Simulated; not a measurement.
## TiS2 monolayer (1T): energy less the reference against strain, fitted and tested on a withheld row

System: TiS2 monolayer (1T), 1 Ti and 2 S in the cell. From the study “TiS2 monolayer (1T) under uniaxial strain along a, the zigzag direction, with the width clamped”.

Method: DFT LDA, scalar-relativistic, plane waves, PAW; PAW set soft_1. Settings shared by all rows: cutoff 420 eV, 15×15×1 k-mesh. The width is clamped, so the contraction across the strain that a free sheet shows is left out. The starting cell was built on a prototype and not taken from a measurement. The PAW files were made for PBE; the program adapts parts of them to the functional of the run, but their partial waves stay those of PBE, an approximation that was not tested in this session. Only the zone centre was solved, so an instability at another wavevector cannot show here.

Energies are extrapolated to zero smearing, and E0 is that at rest; the cell is clamped and the atoms are relaxed; all runs use 15×15×1 k points and Methfessel-Paxton smearing of 0.2 eV.

The table, with one value held back:

| strain (%) | energy less the reference (meV/atom) |
| --- | --- |
| -3 | 7.50 |
| -2 | 3.35 |
| -1 | 0.88 |
| 0 | 0.00 |
| 1 | 0.76 |
| 2 | 3.15 |
| 3 | 7.06 |
| 4 | ? |
| 5 | 19.00 |

Choose a law, fit it, and give the withheld energy less the reference (strain = 4 %).

**Law.** Counted from rest, the energy starts with the square of the strain, and a cubic term holds the first anharmonic part. In symbols, E = c2 x² + c3 x³, x in %, with energy less the reference in meV/atom.

**Fit.** Least squares on 7 rows gives c2 = 0.80805 and c3 = -0.009514.

| strain (%) | computed | fit | computed − fit |
| --- | --- | --- | --- |
| -3 | 7.50 | 7.529 | -0.029 |
| -2 | 3.35 | 3.308 | 0.042 |
| -1 | 0.88 | 0.818 | 0.062 |
| 1 | 0.76 | 0.799 | -0.039 |
| 2 | 3.15 | 3.156 | -0.006 |
| 3 | 7.06 | 7.016 | 0.044 |
| 5 | 19.00 | 19.012 | -0.012 |

The cubic term is negative, so stretching costs less than compression of the same size.

**Prediction.** At strain = 4 % the law predicts 12.320 meV/atom. The computed value is 12.37 meV/atom, 0.050 above the prediction. The row lies between fitted rows, so this is an interpolation. The miss is 1.3 times the rms residual of the fit, 0.038.

Wall times in the study that this comes from, which may hold more runs than are used here (LDA, TiS2, 3 atoms, k-mesh 15×15×1, cutoff 420 eV), all on 4 threads of Arm Neoverse V1, shared host:

| run | runs | wall time |
| --- | --- | --- |
| cell relaxation | 2 | 13 to 15 s each |
| DFPT phonons | 9 | 67 s to 1.7 min each |
| relaxation of atoms | 8 | 20 to 26 s each |

[Hosts, paths, dates, database ids (printed as entryN), source tags and the programs' standing remarks are cut or masked in the printed files.]
